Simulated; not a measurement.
## λ, α²F and ρ(T) of CuMoAu in the AlB2 type

Question: is the lattice of CuMoAu in the AlB2 type stable, and if so, what are its coupling constant and resistivity?

Calculated with an electronic-structure code; DFT LDA, scalar-relativistic, plane waves, PAW; PAW set soft_1.

This is a report of a sequence of runs, with most program output left out.

The structure was built from a prototype and need not be the compound's stable phase.

### Step 1. Starting point

Symmetry: P-6m2, No. 187, hexagonal system. Conventional cell: a = 3.654 Å, b = 3.654 Å, c = 3.837 Å, α = 90.00°, β = 90.00°, γ = 120.00°. Nearest to Mo lie 6 Cu at 2.85 Å and 6 Au at 2.85 Å. Nearest to Cu lie 3 Au at 2.11 Å and 6 Mo at 2.85 Å. Nearest to Au lie 3 Cu at 2.11 Å and 6 Mo at 2.85 Å. Farther neighbours are not listed.

### Step 2. Rough relaxation

Large forces or a large pressure at the start call for a first relaxation with loose thresholds.

Contents of input.yaml:

```yaml
crystal:
  lattice:
    - [3.65414, 0.0, 0.0]
    - [-1.82707, 3.16458, 0.0]
    - [0.0, 0.0, 3.83685]
  atoms:
    - { symbol: Mo, position: [0.0, 0.0, 0.0] }
    - { symbol: Cu, position: [0.33333333, 0.66666667, 0.5] }
    - { symbol: Au, position: [0.66666667, 0.33333333, 0.5] }
kpoints:
  mp_grid: { grid: [6, 6, 6] }
hamiltonian:
  xc: lda
  pseudopotentials: { kind: paw, paw: { folder: soft_1 }, xc_functional: pbe }
scf:
  occupations: { method: gaussian, width: 0.1 }
output:
  forces: true
  stress: true
  eigenvalues: true
relax:
  adjacent_minimum: "off"
  f_tol: 0.05
  max_steps: 80
  cell: { stress_tol: 0.5 }
```

The run is started by

```bash
$ dft run input.yaml --threads 4 --pin off --max-ram 12288MiB --backend cpu --events-out ev --progress --plain --runs-dir out
```

Wall time 20 s (4 threads of Intel Xeon Platinum 8488C (Sapphire Rapids), shared host); peak memory 0.45 GiB.

Relaxation path:

| step | energy less that of the first step (eV) | largest force component (eV/Å) | pressure (GPa) | volume (Å³) |
| --- | --- | --- | --- | --- |
| 1 | 0.0000 | 0.0000 | 33.19 | 44.37 |
| 2 | -1.2743 | 0.0000 | 6.78 | 47.47 |
| 3 | -1.9314 | 0.0000 | 1.85 | 47.06 |
| 4 | -2.4851 | 0.0000 | 0.10 | 46.08 |
| 5 | -3.0146 | 0.0000 | -0.17 | 44.85 |
| 6 | -3.4893 | 0.0000 | 1.40 | 43.46 |
| 7 | -3.9038 | 0.0000 | -7.62 | 43.93 |
| 8 | -4.1006 | 0.0000 | 5.74 | 41.13 |
| 9 | -4.1073 | 0.0000 | 1.74 | 41.64 |
| 10 | -4.1285 | 0.0000 | 0.47 | 41.85 |
| 11 | -4.1289 | 0.0000 | -0.02 | 41.93 |
| 12* | -4.2036 | 0.0000 | 2.86 | 41.93 |
| 13 | -4.2130 | 0.0000 | -0.07 | 42.47 |
| 14* | -4.2132 | 0.0000 | -0.07 | 42.47 |

Relaxation steps marked * repeat the geometry before them on a plane-wave basis chosen anew for their cell, so energy and pressure can jump there.

Forces are held to the 12 operations that the run works with; a distortion that breaks them can't arise in this run.

```
     cell as run  before  after   change
           a (Å)   3.654  4.357  +19.2 %
           b (Å)   3.654  4.357  +19.2 %
           c (Å)   3.837  2.583  -32.7 %
volume (Å³/atom)   14.79  14.16   -4.3 %
```

Final coordinates:

```cif
data_structure
_symmetry_space_group_name_H-M 'P 1'
_symmetry_Int_Tables_number 1
_cell_length_a 4.3573
_cell_length_b 4.3573
_cell_length_c 2.5828
_cell_angle_alpha 90.000
_cell_angle_beta 90.000
_cell_angle_gamma 120.000
_cell_volume 42.47
loop_
_atom_site_label
_atom_site_type_symbol
_atom_site_fract_x
_atom_site_fract_y
_atom_site_fract_z
_atom_site_occupancy
Mo1 Mo 0.00000 0.00000 0.00000 1
Cu2 Cu 0.33333 0.66667 0.50000 1
Au3 Au 0.66667 0.33333 0.50000 1
```

Numbers from this step:

| Quantity | Value |
| --- | --- |
| pressure | -0.06886 GPa |
| volume per atom | 14.16 Å³/atom |
| metallic on mesh | yes |
| gap on the k-mesh | 0 eV |

The largest force is now zero by symmetry and the largest stress component 0.31 GPa.

### Step 3. Relaxing cell and atoms

The structure is brought to rest under this functional.

input.yaml, the sections that differ from step 2:

```yaml
crystal:
  lattice:
    - [4.3573360699, 0.0, 0.0]
    - [-2.1786680349, 3.7735637293, 0.0]
    - [0.0, 0.0, 2.5827683837]
  atoms:
    - { symbol: Mo, position: [0.0, 0.0, 0.0] }
    - { symbol: Cu, position: [0.3333333333, 0.6666666667, 0.5] }
    - { symbol: Au, position: [0.6666666667, 0.3333333333, 0.5] }
kpoints:
  mp_grid: { grid: [9, 9, 12] }
relax:
  adjacent_minimum: "off"
  f_tol: 0.005
  max_steps: 80
  cell: { stress_tol: 0.05 }
# hamiltonian, scf, output: as in step 2
```

Elapsed: 18 s, on 4 threads; peak memory 0.54 GiB; 68 s of CPU time.

The steps of the relaxation:

```csv
step,energy less that of the first step (eV),largest force component (eV/Å),pressure (GPa),volume (Å³)
1,0.0000,0.0000,0.36,42.47
2,-0.0037,0.0000,-0.39,42.55
3,-0.0039,0.0000,0.17,42.46
4,-0.0039,0.0000,-0.01,42.49
5,-0.0039,0.0000,-0.01,42.49
```

The log counts 1 steps on a newly chosen plane-wave basis, not all of them marked here; energy and pressure can jump at such steps.

```csv
"conventional cell, symmetrised",before,after,change
a (Å),4.357,4.343,-0.3 %
b (Å),4.357,4.343,-0.3 %
c (Å),2.583,2.602,+0.7 %
volume (Å³/atom),14.16,14.16,+0.1 %
```

Final coordinates:

```xyz
3
Lattice="4.3426 0.0000 0.0000 -2.1713 3.7608 0.0000 0.0000 0.0000 2.6016" Properties=species:S:1:pos:R:3 pbc="T T T"
Mo    0.0000    0.0000    0.0000
Cu    0.0000    2.5072    1.3008
Au    2.1713    1.2536    1.3008
```

Numbers from this step:

```
pressure : -0.009525 GPa
```

The largest force is now zero by symmetry and the largest stress component 0.017 GPa.

### Step 4. Tight relaxation

No force is left; the cell is relaxed once more with another smearing and tight thresholds.

input.yaml, the sections that differ from step 3:

```yaml
crystal:
  lattice:
    - [4.3426187276, 0.0, 0.0]
    - [-2.1713093638, 3.7608181371, 0.0]
    - [0.0, 0.0, 2.6016063124]
  atoms:
    - { symbol: Mo, position: [0.0, 0.0, 0.0] }
    - { symbol: Cu, position: [0.3333333333, 0.6666666667, 0.5] }
    - { symbol: Au, position: [0.6666666667, 0.3333333333, 0.5] }
scf:
  occupations: { method: methfessel_paxton, width: 0.2 }
relax:
  adjacent_minimum: "off"
  f_tol: 0.001
  max_steps: 60
  cell: { stress_tol: 0.01 }
# kpoints, hamiltonian, output: as in step 3
```

The job ended after 16 s (4 threads; peak memory 0.54 GiB).

Little changed from the start: no atom moved by 0.005 Å and no cell edge by 0.1 %.

Numbers from this step:

* pressure: -3.61e-5 GPa

The largest force is now zero by symmetry and the largest stress component 5.9e-5 GPa, small enough for phonons.

### Step 5. Phonons by linear response: q 2×2×2, k 4×4×6

Couplings are defined for a stable lattice alone, so phonons come first.

Contents of input.yaml:

```yaml
crystal:
  lattice:
    - [4.3415319158, 0.0, 0.0]
    - [-2.1707659579, 3.7598769305, 0.0]
    - [0.0, 0.0, 2.601990733]
  atoms:
    - { symbol: Mo, position: [0.0, 0.0, 0.0] }
    - { symbol: Cu, position: [0.3333333333, 0.6666666667, 0.5] }
    - { symbol: Au, position: [0.6666666667, 0.3333333333, 0.5] }
kpoints:
  mp_grid: { grid: [4, 4, 6] }
hamiltonian:
  xc: lda
  pseudopotentials: { kind: paw, paw: { folder: soft_1 }, xc_functional: pbe }
scf:
  occupations: { method: methfessel_paxton, width: 0.2 }
output:
  eigenvalues: true
phonons:
  method: dfpt
  qmesh: [2, 2, 2]
  temperatures: { t_max: 1000, t_step: 50 }
  qpath:
    path:
      - [[0.0, 0.0, 0.0], [0.5, 0.0, 0.0], [0.33333333, 0.33333333, 0.0], [0.0, 0.0, 0.0], [0.0, 0.0, 0.5], [0.5, 0.0, 0.5], [0.33333333, 0.33333333, 0.5], [0.0, 0.0, 0.5]]
      - [[0.5, 0.0, 0.5], [0.5, 0.0, 0.0]]
      - [[0.33333333, 0.33333333, 0.5], [0.33333333, 0.33333333, 0.0]]
    npoints: 10
```

Wall time 30 s (4 threads); peak memory 0.6 GiB.

This step gave:

```yaml
share_of_imaginary_modes_in_the_plain_interpolation_between_solved_wavevectors: 0.0258
highest_frequency_solved_or_plainly_interpolated: 241.3 cm⁻¹
```

Solved on the 2×2×2 mesh alone; all other wavevectors are interpolated. The phonon branches at the labelled points (cm⁻¹):

```
    point  branch 1  branch 2  branch 3  branch 4  branch 5  branch 6  branch 7  branch 8  branch 9
        Γ         0         0         0        75       140       146       146       222       222
  halfway        46        56        73        95       130       146       151       222       231
        M        62        78        80       117       119       155       169       215       241
  halfway        65        78        84       112       116       151       182       217       238
        K        68        78        94       100       114       151       194       219       233
  halfway        52        63        73       103       128       145       156       224       232
        Γ         0         0         0        75       140       146       146       222       222
  halfway        78        78       100       127       176       183       183       223       223
        A        99        99       105       156       218       218       225       225       230
  halfway        37        93       127       158       204       216       221       225       234
        L       -67        86       138       158       193       214       216       225       235
  halfway       -73        96       134       158       194       211       212       228       236
        H       -79       105       129       158       195       208       208       230       237
  halfway       -17        95       128       158       202       215       219       226       235
        A        99        99       105       156       218       218       225       225       230
jump to L       -67        86       138       158       193       214       216       225       235
  halfway        59        86       124       135       159       181       192       216       237
        M        62        78        80       117       119       155       169       215       241
jump to H       -79       105       129       158       195       208       208       230       237
  halfway        45       106       117       127       156       186       199       219       232
        K        68        78        94       100       114       151       194       219       233
```

Lowest modes at the softest wavevector of the mesh. Modes at q = (0.000, 0.500, 0.500), with each element's share of the kinetic energy (negative means imaginary):

```
mode  frequency (cm⁻¹)  Mo %  Cu %  Au %
   1             -66.8    87     0    13
   2              86.4     0    20    80
   3             138.5    11     6    83
   4             157.9     4    95     0
   5             193.4    74     5    21
   6             214.5   100     0     0
```

Displacements in mode 1 (-66.8 cm⁻¹), the largest set to 1, in the home cell:
```
Mo1 0.00 0.00 1.00
Cu2 0.00 0.06 0.00
Au3 0.00 0.27 0.00
```

Displacements in mode 4 (157.9 cm⁻¹), the largest set to 1, in the home cell:
```
Mo1  0.00 -0.17  0.00
Cu2  0.00  0.00 -1.00
Au3  0.00  0.00 -0.04
```

Among the solved wavevectors the lowest mode, translations apart, is -66.8 cm⁻¹, imaginary.

### Step 6. Phonons by linear response: q 3×3×3, k 6×6×9

An imaginary mode on so few k-points may come from the sampling, so the phonons are repeated with another q and k mesh.

input.yaml, as its differences from that of step 5:

```diff
@@ -10,3 +10,3 @@
 kpoints:
-  mp_grid: { grid: [4, 4, 6] }
+  mp_grid: { grid: [6, 6, 9] }
 hamiltonian:
@@ -20,3 +20,3 @@
   method: dfpt
-  qmesh: [2, 2, 2]
+  qmesh: [3, 3, 3]
   temperatures: { t_max: 1000, t_step: 50 }
```

The job ended after 2.9 min (4 threads; peak memory 0.98 GiB).

This step gave:

```
zero point energy                                                              : 0.08862 eV/cell
share of imaginary modes in the plain interpolation between solved wavevectors : 0
highest frequency, solved or plainly interpolated                              : 243.5 cm⁻¹
Debye temperature (second moment)                                              : 312 K
```

Solved on the 3×3×3 mesh alone; all other wavevectors are interpolated. The phonon branches at the labelled points (cm⁻¹):

```csv
point,branch 1,branch 2,branch 3,branch 4,branch 5,branch 6,branch 7,branch 8,branch 9
Γ,0,0,0,73,144,164,164,228,228
halfway,47,54,71,101,138,158,165,226,236
M,63,81,82,122,127,157,168,219,244
halfway,69,80,82,112,126,148,180,220,241
K,75,82,84,100,124,143,190,220,239
halfway,53,58,72,110,136,154,166,227,236
Γ,0,0,0,73,144,164,164,228,228
halfway,67,67,117,166,175,175,184,227,227
A,99,99,148,183,183,225,227,227,229
halfway,90,104,150,176,179,212,228,228,230
L,84,118,152,175,180,195,226,230,232
halfway,88,124,152,175,184,192,216,232,238
H,90,132,152,176,186,187,211,232,241
halfway,90,107,151,175,180,210,220,231,234
A,99,99,148,183,183,225,227,227,229
jump to L,84,118,152,175,180,195,226,230,232
halfway,85,115,126,150,167,167,190,220,237
M,63,81,82,122,127,157,168,219,244
jump to H,90,132,152,176,186,187,211,232,241
halfway,86,120,123,147,161,180,186,220,238
K,75,82,84,100,124,143,190,220,239
```

Lowest modes at the softest wavevector of the mesh. The modes at q = (0.000, 0.333, 0.000) (shares of kinetic energy by element, %):

| mode | frequency (cm⁻¹) | Mo % | Cu % | Au % |
| --- | --- | --- | --- | --- |
| 1 | 57.1 | 15 | 10 | 75 |
| 2 | 67.5 | 20 | 15 | 65 |
| 3 | 73.8 | 3 | 84 | 13 |
| 4 | 117.4 | 15 | 8 | 77 |
| 5 | 133.5 | 82 | 6 | 12 |
| 6 | 158.3 | 79 | 13 | 8 |

Displacements in mode 1 (57.1 cm⁻¹), the largest set to 1, in the home cell (x, y, z of the real part, then of the imaginary part):
```
Mo1  0.00  0.00  0.63  0.00  0.00 -0.07
Cu2  0.00  0.00 -0.35  0.00  0.00  0.55
Au3  0.00  0.00  0.97  0.00  0.00  0.25
```

Displacements in mode 2 (67.5 cm⁻¹), the largest set to 1, in the home cell (x, y, z of the real part, then of the imaginary part):
```
Mo1  0.76  0.00  0.00 -0.22  0.00  0.00
Cu2  0.82  0.00  0.00  0.19  0.00  0.00
Au3  1.00  0.00  0.00  0.01  0.00  0.00
```

Among the solved wavevectors the lowest mode, translations apart, is 57.1 cm⁻¹, so these are real on this k mesh. This mesh lacks the wavevector at which the coarser one was unstable.

### Step 7. Coupling and resistivity: q 3×3×3, k 6×6×9, scattering 8×8×12

Phonons, couplings and the Boltzmann equation in one run.

input.yaml, as its differences from that of step 6:

```diff
@@ -28 +28,5 @@
     npoints: 10
+  electrical_resistivity:
+    mesh: [8, 8, 12]
+    temperatures: [20.0, 50.0, 77.0, 100.0, 150.0, 200.0, 300.0, 400.0, 600.0, 800.0]
+  superconductivity: { mesh: [8, 8, 12] }
```

Wall time 10 min (4 threads); peak memory 6.6 GiB.

Numbers from this step:

| Quantity | Value |
| --- | --- |
| resistivity at 300 K | 27.93 μΩ cm, mean of the axes |
| coupling constant λ | 0.4833 |
| density of states at the Fermi level | 1.04 states/eV a spin and cell |
| log mean phonon energy ħω_log | 12.51 meV |
| transport coupling constant λ_tr | 0.3503, 0.3503, 1.809 (xx, yy, zz) |
| Drude plasma energy | 4.076, 4.076, 5.995 eV (xx, yy, zz) |
| resistivity times mean free path | 11.47, 11.47, 9.524 × 10⁻¹⁶ Ω m² (xx, yy, zz) |
| second-moment phonon energy ħω₂ | 16.44 meV |

The Eliashberg function α²F has structure finer than the step of the table below, so its rows give means over 1 meV, whole bins alone (the curve runs from 0.117 to 29.9 meV). Peaks (meV: height): α²F 10.4: 0.172, 21.5: 0.977, 27.8: 0.195; α²F tr 7.6: 0.388, 17.7: 0.370, 19.1: 0.424, 21.5: 1.01, 27.8: 0.194.

The Eliashberg function α²F by phonon energy; means over each step:

```
phonon energy (meV)      α²F  α²F tr
                  2   7.9e-5  1.5e-5
                  3   5.0e-4  1.7e-4
                  4  0.00972  0.0295
                  5   0.0379   0.123
                  6   0.0855   0.277
                  7    0.116   0.368
                  8    0.126   0.378
                  9    0.125   0.321
                 10    0.155   0.278
                 11    0.104   0.150
                 12   0.0906   0.109
                 13   0.0834  0.0955
                 14    0.101   0.108
                 15   0.0766  0.0752
                 16   0.0420  0.0394
                 17   0.0977   0.135
                 18    0.188   0.306
                 19    0.234   0.306
                 20    0.254   0.291
                 21    0.700   0.731
                 22    0.448   0.460
                 23    0.101  0.0917
                 24   0.0524  0.0408
                 25   0.0299  0.0229
                 26   0.0299  0.0239
                 27   0.0752  0.0707
                 28    0.159   0.153
                 29    0.111   0.110
```

Some states were left unconverged by the eigensolver. By its own test the run is not converged in the mesh. λ = 0.483 and 27.9 μΩ cm at 300 K. The run's own test puts 57 % between its two finest meshes on the component of the resistivity at 300 K that moves most, so it is not converged. By the run's own test λ moves by 9 % between its two finest scattering meshes. A coarser mesh gave an imaginary mode at a wavevector that this mesh lacks.

[end of part 1 of 2]

[Logs are printed without paths, hosts, clocks, repeated set-up lines and the standing remarks that a program may print on its own settings, such as how far it seeks lower states.]

[Hosts, paths, dates, database ids (printed as entryN), source tags and the programs' standing remarks are cut or masked in the printed files.]
